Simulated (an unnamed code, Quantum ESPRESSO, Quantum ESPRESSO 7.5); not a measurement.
**Band offsets of the GaP/ZnS(110) superlattice, 5 + 5 layers, a = 5.37 Å**

Aim: valence and conduction offsets of the GaP/ZnS(110) superlattice, 5 + 5 layers, a = 5.37 Å from the line-up of mean potentials.

Calculated with Quantum ESPRESSO 7.5; plane-wave DFT, LDA, GBRV ultrasoft pseudopotentials (cross-check by the unnamed code with PAW datasets).

### 1. Starting point

The cell holds 20 atoms: 5 Ga, 5 P, 5 Zn and 5 S. Cell: a = 5.370 Å, b = 3.797 Å, c = 18.986 Å, α = 90.0°, β = 90.0°, γ = 90.0°. Regions: GaP, 10 atoms (5 Ga and 5 P); ZnS, 10 atoms (5 Zn and 5 S). The structure's axis is c.

### 2. The superlattice in the unnamed code, atoms held

The atoms stay on the ideal cubic sites, so that each half of the superlattice is the very crystal whose bulk edges are computed below.

input.yaml

```yaml
crystal:
  lattice:
    - [5.37, 0.0, 0.0]
    - [0.0, 3.797163415, 0.0]
    - [0.0, 0.0, 18.9858170749]
  atoms:
    - { symbol: Ga, position: [0.0, 0.0, 0.0] }
    - { symbol: P, position: [0.25, 0.5, 0.0] }
    - { symbol: Ga, position: [0.5, 0.5, 0.1] }
    - { symbol: P, position: [0.75, 0.0, 0.1] }
    - { symbol: Ga, position: [0.0, 0.0, 0.2] }
    - { symbol: P, position: [0.25, 0.5, 0.2] }
    - { symbol: Ga, position: [0.5, 0.5, 0.3] }
    - { symbol: P, position: [0.75, 0.0, 0.3] }
    - { symbol: Ga, position: [0.0, 0.0, 0.4] }
    - { symbol: P, position: [0.25, 0.5, 0.4] }
    - { symbol: Zn, position: [0.5, 0.5, 0.5] }
    - { symbol: S, position: [0.75, 0.0, 0.5] }
    - { symbol: Zn, position: [0.0, 0.0, 0.6] }
    - { symbol: S, position: [0.25, 0.5, 0.6] }
    - { symbol: Zn, position: [0.5, 0.5, 0.7] }
    - { symbol: S, position: [0.75, 0.0, 0.7] }
    - { symbol: Zn, position: [0.0, 0.0, 0.8] }
    - { symbol: S, position: [0.25, 0.5, 0.8] }
    - { symbol: Zn, position: [0.5, 0.5, 0.9] }
    - { symbol: S, position: [0.75, 0.0, 0.9] }
kpoints:
  mp_grid: { grid: [6, 8, 1] }
hamiltonian:
  xc: lda
scf:
  occupations: { method: fermi_dirac, width: 0.02 }
  convergence: { dr2_threshold: 1.0e-08 }
output:
  eigenvalues: true
  write_potential: true
  write_density: true
  volumetric_format: npy
checkpoint:
  write: relax.run
  compress: false
  write_wavefunctions: false
```

Launch:

```bash
$ dft run input.yaml --threads 4 --pin off --max-ram 8192MiB --backend cpu --events-out ev --progress --plain --runs-dir out
```

Numbers of over 12 decimals in the logs are rounded to 6 here.

The log of the run:

```text
Engine: dft, aarch64-unknown-linux-gnu
Pseudopotentials: kind: paw
Pseudopotential: Ga, paw, valence charge 13, recommended cutoff 420 eV (normal), Ga.paw
Pseudopotential: P, paw, valence charge 5, recommended cutoff 420 eV (normal), P.paw
Pseudopotential: Zn, paw, valence charge 12, recommended cutoff 420 eV (normal), Zn.paw
Pseudopotential: S, paw, valence charge 6, recommended cutoff 420 eV (normal), S.paw
Functional definition: SPW92
  exchange = slater_x
  correlation = pw_c
Crystal: 20 atoms, lattice volume = 387.135 Å³
Basis set: ecut = 420 eV, 7551 PW (Γ)
Bands: 110, of which v1, the nominal top of the filled ones, is band 90 counted from 1 (89 counted from 0)
Symmetry: 4 space group operations
Space group: Pmm2 (ITA 25), of the structure as read, at distance tolerance 7.3e-5 Å
k-points: 20 of 48 (time reversal used)
Non-local potential: Ga, projectors of the file, l = 0: 2, l = 1: 2, l = 2: 3, l = 3: 1
Non-local potential: P, projectors of the file, l = 0: 2, l = 1: 2, l = 2: 2
Non-local potential: Zn, projectors of the file, l = 0: 2, l = 1: 2, l = 2: 3, l = 3: 1
Non-local potential: S, projectors of the file, l = 0: 2, l = 1: 2, l = 2: 2
PAW form: soft (Blöchl's): semilocal exchange-correlation on the pseudo side does not see the compensation charge
PAW frozen core: Ga, regenerated for the run's functional, and the local potential with it (the file was generated under x = pbe(κ = 0.804, μ = 0.219515), c = pbe(β = 0.066725))
PAW frozen core: P, regenerated for the run's functional, and the local potential with it (the file was generated under x = pbe(κ = 0.804, μ = 0.219515), c = pbe(β = 0.066725))
PAW frozen core: Zn, regenerated for the run's functional, and the local potential with it (the file was generated under x = pbe(κ = 0.804, μ = 0.219515), c = pbe(β = 0.066725))
PAW frozen core: S, regenerated for the run's functional, and the local potential with it (the file was generated under x = pbe(κ = 0.804, μ = 0.219515), c = pbe(β = 0.066725))
PAW one-centre angular grid: Ga, 590 points (default); XC on 64 Gauss nodes
PAW one-centre angular grid: P, 110 points (default); XC on 64 Gauss nodes
PAW one-centre angular grid: Zn, 590 points (default); XC on 64 Gauss nodes
PAW one-centre angular grid: S, 110 points (default); XC on 64 Gauss nodes
Initial density: superposition of atomic densities (neutral atoms: chi_scale 0, normalization atom), corrected by the library's trained network
Initial wavefunctions: pseudopotential atomic-orbital guess
Functional: x = slater, c = lda
SCF iter   1: F=—  HF=-42755.709092 eV  |F-HF|=—  |Δ(HF+E_count)|=         —  Δρ=6.96e-3  dr2=2.20e-1  ethr=1.77e-3  ⟨swp⟩=8.7  Hψ=9805  notcnv=0  defer=36
preconditioner: auto → Resta (q_TF=auto, 2.401 Å⁻¹)  ε∞=5.2  [insulator: Δε(μ)=1.219 eV  Ē_g=12.337 eV  σ=0.020 eV  W_gap=1.00  n_scr=96 (ndim 8)  ℏωp=25.3 eV  f_vac=0.015  D(μ)=0.00/eV (n_scr^D=0)  ε∞_Penn≈5.2]
SCF iter   2: F=—  HF=-42755.658111 eV  |F-HF|=—  |Δ(HF+E_count)|=   5.10e-2  Δρ=3.22e-3  dr2=4.16e-2  ethr=1.22e-4  ⟨swp⟩=2.5  Hψ=3327  notcnv=0  defer=274
SCF iter   3: F=—  HF=-42755.648411 eV  |F-HF|=—  |Δ(HF+E_count)|=   9.70e-3  Δρ=1.56e-3  dr2=5.25e-3  ethr=2.31e-5  ⟨swp⟩=2.9  Hψ=3371  notcnv=0  defer=274
SCF iter   4: F=—  HF=-42755.646157 eV  |F-HF|=—  |Δ(HF+E_count)|=   2.25e-3  Δρ=4.69e-4  dr2=6.84e-4  ethr=2.92e-6  ⟨swp⟩=2.0  Hψ=3129  notcnv=0  defer=274
SCF iter   5: F=—  HF=-42755.646004 eV  |F-HF|=—  |Δ(HF+E_count)|=   1.54e-4  Δρ=1.49e-4  dr2=9.74e-5  ethr=3.80e-7  ⟨swp⟩=2.0  Hψ=3021  notcnv=0  defer=274
SCF iter   6: F=—  HF=-42755.646016 eV  |F-HF|=—  |Δ(HF+E_count)|=   1.25e-5  Δρ=6.61e-5  dr2=1.70e-5  ethr=5.41e-8  ⟨swp⟩=2.0  Hψ=3722  notcnv=0  defer=274
SCF iter   7: F=—  HF=-42755.646017 eV  |F-HF|=—  |Δ(HF+E_count)|=   8.55e-7  Δρ=2.71e-5  dr2=2.56e-6  ethr=9.43e-9  ⟨swp⟩=2.0  Hψ=3726  notcnv=0  defer=274
SCF iter   8: F=—  HF=-42755.645799 eV  |F-HF|=—  |Δ(HF+E_count)|=   2.18e-4  Δρ=1.10e-5  dr2=3.27e-7  ethr=1.42e-9  ⟨swp⟩=2.0  Hψ=3824  notcnv=0  defer=274
SCF iter   9: F=—  HF=-42755.645799 eV  |F-HF|=—  |Δ(HF+E_count)|=   9.69e-8  Δρ=3.94e-6  dr2=4.41e-8  ethr=1.81e-10  ⟨swp⟩=2.0  Hψ=3569  notcnv=0  defer=274
SCF iter  10: F=-42755.645799 eV  HF=-42755.645799 eV  |F-HF|=3.08e-9  |Δ(HF+E_count)|=   8.96e-9  Δρ=1.52e-6  dr2=8.29e-9  ethr=5.56e-12  ⟨swp⟩=11.6  Hψ=9745  notcnv=0
SCF 1 converged in 10 iterations: F = -42755.645799 eV  dr2 = 8.29e-9
  greatest PAW one-centre occupation: 0.995 electrons in one spin orbital (limit 2), on the Ga atom at site 0 (counted from 0), in its partial waves of l = 2
SCF converged after 10 iterations
Free energy (F): -42755.645799 eV
Harris-Foulkes:  -42755.645799 eV  (|F-HF|=3.08e-9)
Internal energy: -42755.645799 eV  (E = F + TS)
E sigma→0 (E₀):  -42755.645799 eV
Fermi energy:    7.691306 eV
--- Per-component energies (eV) ---
  E_band       = -274.825330
  E_kinetic    = 2135.818228
  E_local      = -21046.443371  (includes V_loc(G=0)·N_el)
  E_nonlocal   = 5540.365743
  E_hartree    = 9265.736796
  E_xc         = -1814.012177
  E_vxc        = -1310.416673  (∫ρ·V_xc dr)
  E_paw        = -23888.327967  (= ΣΔE_a)
  E_vpaw       = -4125.619067  (= ΣTr[D̂ρ^β])
  E_aug_tail   = -0.002388  (compensation charges beyond the density's cutoff)
  E_ewald      = -12966.561516
  E_core_change = 17.780851  (= ΣΔE_core)
  E_smearing   = -0.000000  (= −TS)
  E_closure    = 0.000000  (closes the sum)
  Σ components = -42755.645799   (vs F -42755.645799, Δ=0.00e0)
--- Band table (eV; the first three rows and the last of 20) ---
  k-point 0: bands = [... 86 lower, 6.6944, 6.7013, 6.7772, 7.0008, 8.3818, 8.7270, 9.0569, 9.2179, ... 16 higher]
  k-point 1: bands = [... 86 lower, 5.9697, 6.0022, 6.4789, 6.6872, 8.8802, 9.2409, 9.8548, 10.0428, ... 16 higher]
  k-point 2: bands = [... 86 lower, 5.3349, 5.3400, 5.6956, 6.5129, 9.2485, 9.2962, 9.4591, 9.8036, ... 16 higher]
  k-point 19: bands = [... 86 lower, 5.3376, 5.6062, 5.8081, 5.9798, 8.6419, 9.1509, 9.9791, 10.2294, ... 16 higher]
```

Run time: 41 s. Hardware: 4 threads of Arm Neoverse V1, shared host; peak memory 1.5 GiB; 2.7 min of CPU time.

Numbers from this step:

- free energy: -42755.6458 eV
- Fermi energy: 7.691 eV
- gap by band count: 1.381 eV
- symmetry operations: 4

### 3. Self-consistent run of bulk GaP

Each bulk is run alone at the common lattice constant, to place its band edges against its own mean potential.

Level of this step: plane-wave DFT, LDA, GBRV ultrasoft pseudopotentials (Quantum ESPRESSO 7.5).

System of this step: GaP, zinc blende at a = 5.37 Å. The structure is cubic, space group F-43m (No. 216). The conventional cell has a = 5.370 Å, b = 5.370 Å, c = 5.370 Å, α = 90.00°, β = 90.00°, γ = 90.00°. Ga has 4 P at 2.33 Å nearest. Nearest to P lie 4 Ga at 2.33 Å. Farther neighbours are not listed.

a.in

```
&control
  prefix = 'a'
  outdir = './out'
  pseudo_dir = './pseudo'
  calculation = 'scf'
  tprnfor = .true.
/
&system
  ibrav = 0
  nat = 4
  ntyp = 2
  ecutwfc = 40
  ecutrho = 200
  occupations = 'smearing'
  smearing = 'fd'
  degauss = 0.002
/
&electrons
  conv_thr = 1e-07
  mixing_beta = 0.5
  electron_maxstep = 120
/
ATOMIC_SPECIES
  Ga  69.7230  ga_lda_v1.4.uspp.F.UPF
  P   30.9738  p_lda_v1.5.uspp.F.UPF
CELL_PARAMETERS angstrom
  5.37000000000000 0.00000000000000 0.00000000000000
  0.00000000000000 3.79716341497176 0.00000000000000
  0.00000000000000 0.00000000000000 3.79716341497176
ATOMIC_POSITIONS crystal
  Ga  0.000000000000 0.000000000000 0.000000000000
  P   0.250000000000 0.500000000000 0.000000000000
  Ga  0.500000000000 0.500000000000 0.500000000000
  P   0.750000000000 0.000000000000 0.500000000000
K_POINTS automatic
  6 8 8 0 0 0
```

Launch:

```bash
$ OMP_NUM_THREADS=1 mpirun -n 4 pw.x -nk 4 -in a.in > a.out
```

The log of the run:

```text
Program PWSCF v.7.5 starts
[citation notice left out]

     Parallel version (MPI & OpenMP), running on       4 processor cores
     Number of MPI processes:                 4
     Threads/MPI process:                     1

     MPI processes distributed on     1 nodes
[...]
Current dimensions of program PWSCF are:
     Max number of different atomic species (ntypx) = 10
     Max number of k-points (npk) =  40000
     Max angular momentum in pseudopotentials (lmaxx) =  4
     Found identity + ( -0.5000 -0.5000 -0.5000) symmetry
     This is a supercell, fractional translations are disabled
     Message from routine setup:
     using ibrav=0 with symmetry is DISCOURAGED, use correct ibrav instead

     K-points division:     npool     =       4
     Subspace diagonalization in iterative solution of the eigenvalue problem:
     a serial algorithm will be used

     G-vector sticks info
     --------------------
     sticks:   dense  smooth     PW     G-vecs:    dense   smooth      PW
     Sum        1157     929    279                24905    17825    2995

     Using Slab Decomposition

     bravais-lattice index     =            0
     lattice parameter (alat)  =      10.1478  a.u.
     unit-cell volume          =     522.5038 (a.u.)^3
     number of atoms/cell      =            4
     number of atomic types    =            2
     number of electrons       =        48.00
     number of Kohn-Sham states=           29
     kinetic-energy cutoff     =      40.0000  Ry
     charge density cutoff     =     200.0000  Ry
     scf convergence threshold =      1.0E-07
     mixing beta               =       0.5000
     number of iterations used =            8  plain     mixing
     Exchange-correlation=  SLA  PZ   NOGX NOGC
                           (   1   1   0   0   0   0   0)

     celldm(1)=  10.147829  celldm(2)=   0.000000  celldm(3)=   0.000000
     celldm(4)=   0.000000  celldm(5)=   0.000000  celldm(6)=   0.000000

     crystal axes: (cart. coord. in units of alat)
               a(1) = (   1.000000   0.000000   0.000000 )
               a(2) = (   0.000000   0.707107   0.000000 )
               a(3) = (   0.000000   0.000000   0.707107 )

     reciprocal axes: (cart. coord. in units 2 pi/alat)
               b(1) = (  1.000000  0.000000  0.000000 )
               b(2) = (  0.000000  1.414214  0.000000 )
               b(3) = (  0.000000  0.000000  1.414214 )

     PseudoPot. # 1 for Ga read from file:
     ./pseudo/ga_lda_v1.4.uspp.F.UPF
     Pseudo is Ultrasoft + core correction, Zval = 19.0
     Generated by new atomic code, or converted to UPF format
     Using radial grid of  871 points,  6 beta functions with:
                l(1) =   0
                l(2) =   0
                l(3) =   1
                l(4) =   1
                l(5) =   2
                l(6) =   2
     Q(r) pseudized with  8 coefficients,  rinner =    1.250   1.250   1.250
                                                       1.250   1.250

     PseudoPot. # 2 for P  read from file:
     ./pseudo/p_lda_v1.5.uspp.F.UPF
     Pseudo is Ultrasoft + core correction, Zval =  5.0
     Generated by new atomic code, or converted to UPF format
     Using radial grid of  903 points,  6 beta functions with:
                l(1) =   0
                l(2) =   0
                l(3) =   1
                l(4) =   1
                l(5) =   2
                l(6) =   2
     Q(r) pseudized with  8 coefficients,  rinner =    1.300   1.300   1.300
                                                       1.300   1.300

     atomic species   valence    mass     pseudopotential
     Ga               19.00    69.72300     Ga( 1.00)
     P                 5.00    30.97380     P ( 1.00)

      8 Sym. Ops. (no inversion) found

   Cartesian axes

     site n.     atom                  positions (alat units)
         1        Ga     tau(   1) = (   0.0000000   0.0000000   0.0000000  )
         2        P      tau(   2) = (   0.2500000   0.3535534   0.0000000  )
         3        Ga     tau(   3) = (   0.5000000   0.3535534   0.3535534  )
         4        P      tau(   4) = (   0.7500000   0.0000000   0.3535534  )

     number of k points=    60  Fermi-Dirac smearing, width (Ry)=  0.0020
                       cart. coord. in units 2pi/alat
        k(    1) = (   0.0000000   0.0000000   0.0000000), wk =   0.0052083
        k(    2) = (   0.0000000   0.0000000   0.1767767), wk =   0.0208333
        k(    3) = (   0.0000000   0.0000000   0.3535534), wk =   0.0208333
        k(    4) = (   0.0000000   0.0000000   0.5303301), wk =   0.0208333
        k(    5) = (   0.0000000   0.0000000  -0.7071068), wk =   0.0104167
        k(    6) = (   0.0000000   0.1767767   0.1767767), wk =   0.0208333
        k(    7) = (   0.0000000   0.1767767   0.3535534), wk =   0.0416667
        k(    8) = (   0.0000000   0.1767767   0.5303301), wk =   0.0416667
        k(    9) = (   0.0000000   0.1767767  -0.7071068), wk =   0.0208333
        k(   10) = (   0.0000000   0.3535534   0.3535534), wk =   0.0208333
[...]
k(   60) = (  -0.5000000  -0.7071068  -0.7071068), wk =   0.0052083

     Dense  grid:    24905 G-vectors     FFT dimensions: (  45,  36,  36)

     Smooth grid:    17825 G-vectors     FFT dimensions: (  45,  30,  30)

     Check: negative core charge=   -0.000001

     Initial potential from superposition of free atoms

     starting charge      45.9997, renormalised to      48.0000
     Starting wfcs are   32 randomized atomic wfcs

     Self-consistent Calculation

     iteration #  1     ecut=    40.00 Ry     beta= 0.50
     Davidson diagonalization with overlap
     ethr =  1.00E-02,  avg # of iterations =  3.7

     total energy              =    -853.86107836 Ry
     estimated scf accuracy    <      14.31760036 Ry

     iteration #  2     ecut=    40.00 Ry     beta= 0.50
[...]
total energy              =    -860.77288493 Ry
     estimated scf accuracy    <       4.94522343 Ry

     iteration #  3     ecut=    40.00 Ry     beta= 0.50
[...]
total energy              =    -861.13910314 Ry
     estimated scf accuracy    <       0.43225483 Ry

     iteration #  4     ecut=    40.00 Ry     beta= 0.50
[...]
total energy              =    -861.17618382 Ry
     estimated scf accuracy    <       0.03638141 Ry

     iteration #  5     ecut=    40.00 Ry     beta= 0.50
[...]
total energy              =    -861.18622803 Ry
     estimated scf accuracy    <       0.00015135 Ry

     iteration #  6     ecut=    40.00 Ry     beta= 0.50
[...]
c_bands:  1 eigenvalues not converged
     c_bands:  1 eigenvalues not converged
[...]
total energy              =    -861.18651970 Ry
     estimated scf accuracy    <       0.00015728 Ry

     iteration #  7     ecut=    40.00 Ry     beta= 0.50
[...]
total energy              =    -861.18656797 Ry
     estimated scf accuracy    <       0.00000652 Ry

     iteration #  8     ecut=    40.00 Ry     beta= 0.50
[...]
total energy              =    -861.18656515 Ry
     estimated scf accuracy    <       0.00000916 Ry

     iteration #  9     ecut=    40.00 Ry     beta= 0.50
[...]
End of self-consistent calculation

          k = 0.0000 0.0000 0.0000 (  2245 PWs)   bands (ev):

   -85.6637 -85.6635 -85.6635 -85.6631 -85.6626 -85.6626  -6.7390  -6.6052
    -6.6052  -6.6051  -6.5341  -6.5291  -6.5291  -6.4902  -6.4900  -6.4645
    -4.7853  -1.5607   1.0155   5.2178   5.2178   8.0851   8.0854   8.0854
     9.4928   9.7167  10.0578  11.8600  11.8600

          k = 0.0000 0.0000 0.1768 (  2231 PWs)   bands (ev):

   -85.6636 -85.6633 -85.6633 -85.6628 -85.6627 -85.6626  -6.7336  -6.6172
    -6.6020  -6.5999  -6.5390  -6.5318  -6.5258  -6.4911  -6.4892  -6.4678
    -4.6406  -1.5374   1.0728   4.6076   5.3348   6.9249   7.6501   8.0208
     9.7143  10.6882  10.7162  11.9302  11.9938

          k = 0.0000 0.0000 0.3536 (  2256 PWs)   bands (ev):

   -85.6637 -85.6635 -85.6634 -85.6630 -85.6628 -85.6628  -6.7211  -6.6447
    -6.5933  -6.5886  -6.5525  -6.5396  -6.5138  -6.4935  -6.4870  -6.4759
    -4.2211  -1.5944   1.2406   3.8543   5.2284   5.6724   6.6147   7.7964
    10.0813  11.1790  12.3029  12.3883  12.8435

          k = 0.0000 0.0000 0.5303 (  2246 PWs)   bands (ev):

   -85.6636 -85.6635 -85.6633 -85.6629 -85.6629 -85.6625  -6.7076  -6.6725
    -6.5806  -6.5786  -6.5647  -6.5515  -6.4991  -6.4946  -6.4854  -6.4851
    -3.5680  -2.0121   1.6433   3.6989   3.8168   5.4421   6.1862   7.3722
    10.6263  11.4079  13.0069  13.0292  13.9141

          k = 0.0000 0.0000-0.7071 (  2234 PWs)   bands (ev):

   -85.6634 -85.6634 -85.6633 -85.6628 -85.6627 -85.6627  -6.6932  -6.6930
    -6.5721  -6.5719  -6.5662  -6.5656  -6.4922  -6.4917  -6.4889  -6.4883
    -2.7678  -2.7677   2.4719   2.4719   4.4364   4.4364   6.7938   6.7939
    11.1925  11.1926  13.7701  13.7704  13.9090

          k = 0.0000 0.1768 0.1768 (  2248 PWs)   bands (ev):

   -85.6637 -85.6635 -85.6633 -85.6630 -85.6628 -85.6627  -6.7288  -6.6319
    -6.5945  -6.5944  -6.5441  -6.5357  -6.5199  -6.4950  -6.4863  -6.4708
    -4.4981  -1.5053   1.1185   4.6941   4.7587   6.5188   7.3775   7.3778
    10.6760  10.9096  11.0406  11.5897  12.8677

[...]
the Fermi energy is     8.8658 ev

!    total energy              =    -861.18656730 Ry
     estimated scf accuracy    <       0.00000006 Ry
     smearing contrib. (-TS)   =      -0.00000000 Ry
     internal energy E=F+TS    =    -861.18656730 Ry

     The total energy is F=E-TS. E is the sum of the following terms:
     one-electron contribution =    -783.82331517 Ry
     hartree contribution      =     408.94022013 Ry
     xc contribution           =    -107.47869304 Ry
     ewald contribution        =    -378.82477922 Ry

     convergence has been achieved in   9 iterations

     Forces acting on atoms (cartesian axes, Ry/au):

     atom    1 type  1   force =     0.00000000    0.00000000    0.00000000
     atom    2 type  2   force =    -0.00000497    0.00000000    0.00000000
     atom    3 type  1   force =     0.00000000    0.00000000    0.00000000
     atom    4 type  2   force =     0.00000497    0.00000000    0.00000000

     Total force =     0.000007     Total SCF correction =     0.000057
     SCF correction compared to forces is large: reduce conv_thr to get better values

[...]
=------------------------------------------------------------------------------=
   JOB DONE.
=------------------------------------------------------------------------------=
```

Numbers from this step:

```
free energy  : -11717.0402 eV
Fermi energy : 8.866 eV
```

The run needed 9 iterations to bring the estimated error under 1e-07 Ry.

[end of part 1 of 7]

[Logs are printed without paths, hosts, clocks, repeated set-up lines and the standing remarks that a program may print on its own settings, such as how far it seeks lower states.]

[Hosts, paths, dates, database ids (printed as entryN), source tags and the programs' standing remarks are cut or masked in the printed files.]

[Maps of the electrostatic potential energy from the unnamed code leave out the sawtooth potential of an applied field or a dipole correction, so their vacuum need not be flat; planar profiles and work functions include it.]
